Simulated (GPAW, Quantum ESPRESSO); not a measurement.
# O K ELNES/XANES of Ga2O3 (C2/m) from DFT, part 2 of 6

Aim: the O K edge of Ga2O3 (C2/m) by two routes, a Lanczos recursion (XSpectra) and a sum over empty bands (GPAW), to see which features are robust.

Quantum ESPRESSO 7.5 and GPAW 26.7.0; core-hole supercells, plane-wave PAW PBE.

So far. Step 2 (Ground state of the crystal (Quantum ESPRESSO)): The mesh shows a gap of 2.43 eV, so the hole is first treated in a charged cell, without the excited electron. Step 3 (Spectrum without a core hole, O atom 5 (Quantum …): Main maxima below 24 eV (height): 5.3 eV (1.46), 6.5 eV (1.72), 7.5 eV (1.72), 9.1 eV (1.72), 10.7 eV (2.31) and 13.2 eV (0.99). A K edge sees empty p states on the absorber.

## 6. The atom with a core hole (Quantum ESPRESSO)

Level of this step: all-electron atom with a core hole and its PAW potential, PBE, scalar-relativistic (Quantum ESPRESSO).

The final state has one core electron fewer, so a PAW data set is made for an atom with that hole.

O.pbe-n-kjpaw-1sch.ld1.in reads:

```
&input
   title='O', zed=8., rel=1, iswitch=3, dft='PBE',
   config='1s1 2s2 2p5'
/
&inputp
   file_pseudopw='O.pbe-n-kjpaw-1sch.UPF', author='',
   lpaw=.true.,
   pseudotype=3,
   lloc=-1,
   rcloc=1.1,
   which_augfun='PSQ',
   rmatch_augfun_nc=.true.,
   nlcc=.true.,
   new_core_ps=.true.,
   rcore=0.7,
   tm=.true.,
   zval=7,
   lgipaw_reconstruction=.true., use_paw_as_gipaw=.true.
/
4
2S  1  0  2.00  0.00  1.00  1.30  0.0
2S  1  0  0.00  1.00  1.00  1.30  0.0
2P  2  1  5.00  0.00  0.90  1.35  0.0
2P  2  1  0.00  0.05  0.90  1.35  0.0
```

The run is started by

```
$ ld1.x < O.pbe-n-kjpaw-1sch.ld1.in > O.pbe-n-kjpaw-1sch.ld1.out
```

The program printed:

```text
     [... banner and references ...]
PAW data will be used for GIPAW calculation
     --------------------------- All-electron run ----------------------------

     O
     scalar relativistic calculation

     atomic number is  8.00
     dft =PBE   lsd =0 sic =0 latt =0  beta=0.20 tr2=1.0E-14
     Exchange-correlation= PBE
                           (   1   4   3   4   0   0   0)
     mesh =1095 r(mesh) =  99.04343 a.u. xmin = -7.00 dx = 0.01250
     1 Ry =  13.60569312 eV, c = 137.03599908

     n l     nl                  e(Ry)          e(Ha)          e(eV)
     1 0     1S 1( 1.00)       -42.2555       -21.1277      -574.9151
     2 0     2S 1( 2.00)        -1.9484        -0.9742       -26.5092
     2 1     2P 1( 5.00)        -0.8534        -0.4267       -11.6109

     final scf error:  9.0E-15 reached in  28 iterations

     Etot =    -110.691273 Ry,     -55.345636 Ha,   -1506.031488 eV

     Ekin =     110.377054 Ry,      55.188527 Ha,    1501.756329 eV
     Encl =    -271.747232 Ry,    -135.873616 Ha,   -3697.309445 eV
     Eh   =      64.143532 Ry,      32.071766 Ha,     872.717207 eV
     Exc  =     -13.464627 Ry,      -6.732313 Ha,    -183.195579 eV

     normalization and overlap integrals

     s(1S/1S) =  1.000000  <r> =   0.1922  <r2> =    0.0497  r(max) =   0.1266
     s(1S/2S) = -0.000243
     s(2S/2S) =  1.000000  <r> =   1.0648  <r2> =    1.3830  r(max) =   0.8151
     s(2P/2P) =  1.000000  <r> =   1.0977  <r2> =    1.6069  r(max) =   0.7104

     ------------------------ End of All-electron run ------------------------

     --------------------- Generating PAW atomic setup --------------------

      Generating local potential from pseudized AE potential:
      Matching radius rcloc =   1.1000

[...]
(   1   4   3   4   0   0   0)
     mesh =1095 r(mesh) =  99.04343 a.u. xmin = -7.00 dx = 0.01250
     1 Ry =  13.60569312 eV, c = 137.03599908

     n l     nl                  e(Ry)          e(Ha)          e(eV)
[...]
final scf error:  9.0E-15 reached in  28 iterations

     Etot =    -110.691273 Ry,     -55.345636 Ha,   -1506.031488 eV

     Ekin =     110.377054 Ry,      55.188527 Ha,    1501.756329 eV
     Encl =    -271.747232 Ry,    -135.873616 Ha,   -3697.309445 eV
     Eh   =      64.143532 Ry,      32.071766 Ha,     872.717207 eV
     Exc  =     -13.464627 Ry,      -6.732313 Ha,    -183.195579 eV

     normalization and overlap integrals

     s(1S/1S) =  1.000000  <r> =   0.1922  <r2> =    0.0497  r(max) =   0.1266
     s(1S/2S) = -0.000243
     s(2S/2S) =  1.000000  <r> =   1.0648  <r2> =    1.3830  r(max) =   0.8151
     s(2P/2P) =  1.000000  <r> =   1.0977  <r2> =    1.6069  r(max) =   0.7104

     ------------------------ End of All-electron run ------------------------

     ---------------------- Testing the pseudopotential ----------------------

     O
     scalar relativistic calculation

     atomic number is  8.00   valence charge is  7.00
     dft = SLA  PW   PBX  PBC   lsd =0 sic =0 latt =0  beta=0.20 tr2=1.0E-14
     mesh =1095 r(mesh) =  99.04343 xmin = -7.00 dx = 0.01250

     n l     nl             e AE (Ry)        e PS (Ry)    De AE-PS (Ry)
     1 0     2S   1( 2.00)       -1.94839       -1.94839        0.00000
     2 1     2P   1( 5.00)       -0.85338       -0.85339        0.00001

     eps = 6.0E-18  iter =  4

     Etot =    -110.691273 Ry,     -55.345636 Ha,   -1506.031488 eV
     Etotps =   -51.563652 Ry,     -25.781826 Ha,    -701.559225 eV

     Ekin =      48.398334 Ry,      24.199167 Ha,     658.492884 eV
     Encl =    -128.343327 Ry,     -64.171663 Ha,   -1746.199920 eV
     Ehrt =      41.845963 Ry,      20.922981 Ha,     569.343330 eV
     Ecxc =     -13.464622 Ry,      -6.732311 Ha,    -183.195520 eV
     (Ecc =      -0.076871 Ry,      -0.038436 Ha,      -1.045890 eV)

     ---------------------- End of pseudopotential test ----------------------
```

Run time: 0.67 s. Hardware: 1 MPI rank of Arm Neoverse V1, shared host; peak memory 0.12 GiB.

Removing the core electron and adding it to the valence shell costs the free atom 534.9 eV.

## 7. Supercell with FCH, O atom 5 (Quantum ESPRESSO)

The holes are 6.5 Å apart. The excited electron is left out and a uniform background balances the charge.

scf.in reads:

```
&control
   calculation='scf', prefix='x', pseudo_dir='../pp', outdir='tmp', tprnfor=.true.
/
&system
   ibrav=0, nat=30, ntyp=3, nbnd=136
   ecutwfc=50, ecutrho=360
   occupations='fixed'
   tot_charge=1
/
&electrons
   conv_thr=3.0e-07, electron_maxstep=120
   mixing_beta=0.5
/
ATOMIC_SPECIES
Ga 1.0 Ga.pbe-dnl-kjpaw.UPF
O0 1.0 O.pbe-n-kjpaw-1sch.UPF
O 1.0 O.pbe-n-kjpaw.UPF
CELL_PARAMETERS angstrom
  1.38598890 -3.03710000 -5.63000874
  -4.72101110 1.51855000 -5.63000874
  6.10700000 4.55565000 0.00000000
ATOMIC_POSITIONS crystal
Ga   0.88402000 0.43000000 0.11268000
Ga   0.55068667 0.76333333 0.44601333
Ga   0.21735333 0.09666667 0.77934667
Ga   0.44931333 0.23666667 0.55398667
Ga   0.11598000 0.57000000 0.88732000
Ga   0.78264667 0.90333333 0.22065333
Ga   0.77256667 0.02203333 0.84103333
Ga   0.43923333 0.35536667 0.17436667
Ga   0.10590000 0.68870000 0.50770000
Ga   0.56076667 0.64463333 0.82563333
Ga   0.22743333 0.97796667 0.15896667
Ga   0.89410000 0.31130000 0.49230000
O0   0.00850000 0.24810000 0.25630000
O    0.67516667 0.58143333 0.58963333
O    0.34183333 0.91476667 0.92296667
O    0.32483333 0.41856667 0.41036667
O    0.99150000 0.75190000 0.74370000
O    0.65816667 0.08523333 0.07703333
O    0.53550000 0.02770000 0.68110000
O    0.20216667 0.36103333 0.01443333
O    0.86883333 0.69436667 0.34776667
O    0.79783333 0.63896667 0.98556667
O    0.46450000 0.97230000 0.31890000
O    0.13116667 0.30563333 0.65223333
O    0.24203333 0.86776667 0.53876667
O    0.90870000 0.20110000 0.87210000
O    0.57536667 0.53443333 0.20543333
O    0.09130000 0.79890000 0.12790000
O    0.75796667 0.13223333 0.46123333
O    0.42463333 0.46556667 0.79456667
K_POINTS automatic
3 3 3 0 0 0
```

The run is started by

```
$ OMP_NUM_THREADS=1 mpirun --oversubscribe --bind-to none -np 4 pw.x -nk 4 -in scf.in > scf.out
```

The program printed:

```text
     [... banner and references ...]
[banner, memory and clock lines left out]
G-vector sticks info

     bravais-lattice index     =            0
     lattice parameter (alat)  =      12.3690  a.u.
     unit-cell volume          =    2114.0436 (a.u.)^3
     number of atoms/cell      =           30
     number of atomic types    =            3
     number of electrons       =       264.00
     number of Kohn-Sham states=          136
     kinetic-energy cutoff     =      50.0000  Ry
     charge density cutoff     =     360.0000  Ry
     scf convergence threshold =      3.0E-07
     mixing beta               =       0.5000
     number of iterations used =            8  plain     mixing
     Exchange-correlation= SLA  PW   PBX  PBC
                           (   1   4   3   4   0   0   0)

     celldm(1)=  12.368967  celldm(2)=   0.000000  celldm(3)=   0.000000
     celldm(4)=   0.000000  celldm(5)=   0.000000  celldm(6)=   0.000000

     crystal axes: (cart. coord. in units of alat)
               a(1) = (   0.211751  -0.464007  -0.860151 )
               a(2) = (  -0.721274   0.232003  -0.860151 )
               a(3) = (   0.933025   0.696010   0.000000 )

     reciprocal axes: (cart. coord. in units 2 pi/alat)
               b(1) = (  0.535891 -0.718380 -0.643133 )
               b(2) = ( -0.535891  0.718380 -0.519454 )
               b(3) = (  0.535891  0.718380 -0.255604 )

     PseudoPot. #1 for Ga:     Pseudo is Projector augmented-wave + core cor, Zval = 13.0

     ../pp/O.pbe-n-kjpaw-1sch.UPF
     Pseudo is Projector augmented-wave + core cor, Zval =  7.0
     Shape of augmentation charge: PSQ
     Using radial grid of 1095 points,  4 beta functions with:
                l(1) =   0
[...]
ethr =  1.38E-09,  avg # of iterations =  4.4

     total energy              =   -4097.36821283 Ry
     estimated scf accuracy    <       0.00000092 Ry

     iteration # 16     ecut=    50.00 Ry     beta= 0.50
     Davidson diagonalization with overlap
     ethr =  3.48E-10,  avg # of iterations =  2.0

     End of self-consistent calculation

          k = 0.0000 0.0000-0.0000 ( 12593 PWs)   bands (ev):

   -15.1558 -10.4989  -9.6650  -9.5743  -9.4789  -9.4621  -9.3833  -9.2859
    -9.2382  -9.1657  -9.0985  -9.0249  -8.9263  -8.9191  -8.8872  -8.8384
    -8.6668  -8.5842  -5.5980  -5.4551  -5.2087  -5.1447  -5.1155  -5.0997
[...]
7.3177   7.4039   7.5298   7.6250   7.6582   7.7107   7.7252   7.8070
     7.9508   8.0921   8.1403   8.3328  10.5676  13.5523  14.3931  14.4403

     [... bands of 13 further k-points ...]

     highest occupied, lowest unoccupied level (ev):     8.4053   10.5676

!    total energy              =   -4097.36821276 Ry
     total all-electron energy =    -49328.868727 Ry
     estimated scf accuracy    <       0.00000021 Ry

     The total energy is the sum of the following terms:
     one-electron contribution =   -1234.30362133 Ry
     hartree contribution      =     880.09224549 Ry
     xc contribution           =    -660.93478803 Ry
     ewald contribution        =   -1646.49566159 Ry
     one-center paw contrib.   =   -1435.72638730 Ry

     convergence has been achieved in  16 iterations

     Forces acting on atoms (cartesian axes, Ry/au):

     atom    1 type  1   force =    -0.12812707   -0.00084537   -0.02499633
     atom    2 type  1   force =     0.00363983    0.01444552   -0.00238644
     atom    3 type  1   force =     0.00176147   -0.01360869   -0.00110351
[...]
atom   29 type  3   force =    -0.00290590   -0.02002614   -0.02656932
     atom   30 type  3   force =     0.00839003    0.00046055   -0.00018771

     Total force =     0.262039     Total SCF correction =     0.000515

     XML data file, charge density, pseudopotentials, collected wavefunctions
```

The job ended after 8.1 min (4 MPI ranks; peak memory 0.54 GiB).

Energy with the hole: -671153.450 eV, cores included.

(Part 2 of 6 ends here.)

[Banner, clock and machine lines of the logs are left out without a mark of their own.]

[Logs are printed without paths, hosts, clocks, repeated set-up lines and the standing remarks that a program may print on its own settings, such as how far it seeks lower states.]

[Hosts, paths, dates, database ids (printed as entryN), source tags and the programs' standing remarks are cut or masked in the printed files.]

[Lists of maxima count a maximum above −3 eV only where it reaches 4 % of the highest in the window and stands out from its surroundings by 2 % of it (1.5 % where it reaches 55 %); shoulders and weaker maxima are passed over, and of the rest the first, up to two pre-edge ones and the few strongest are named.]
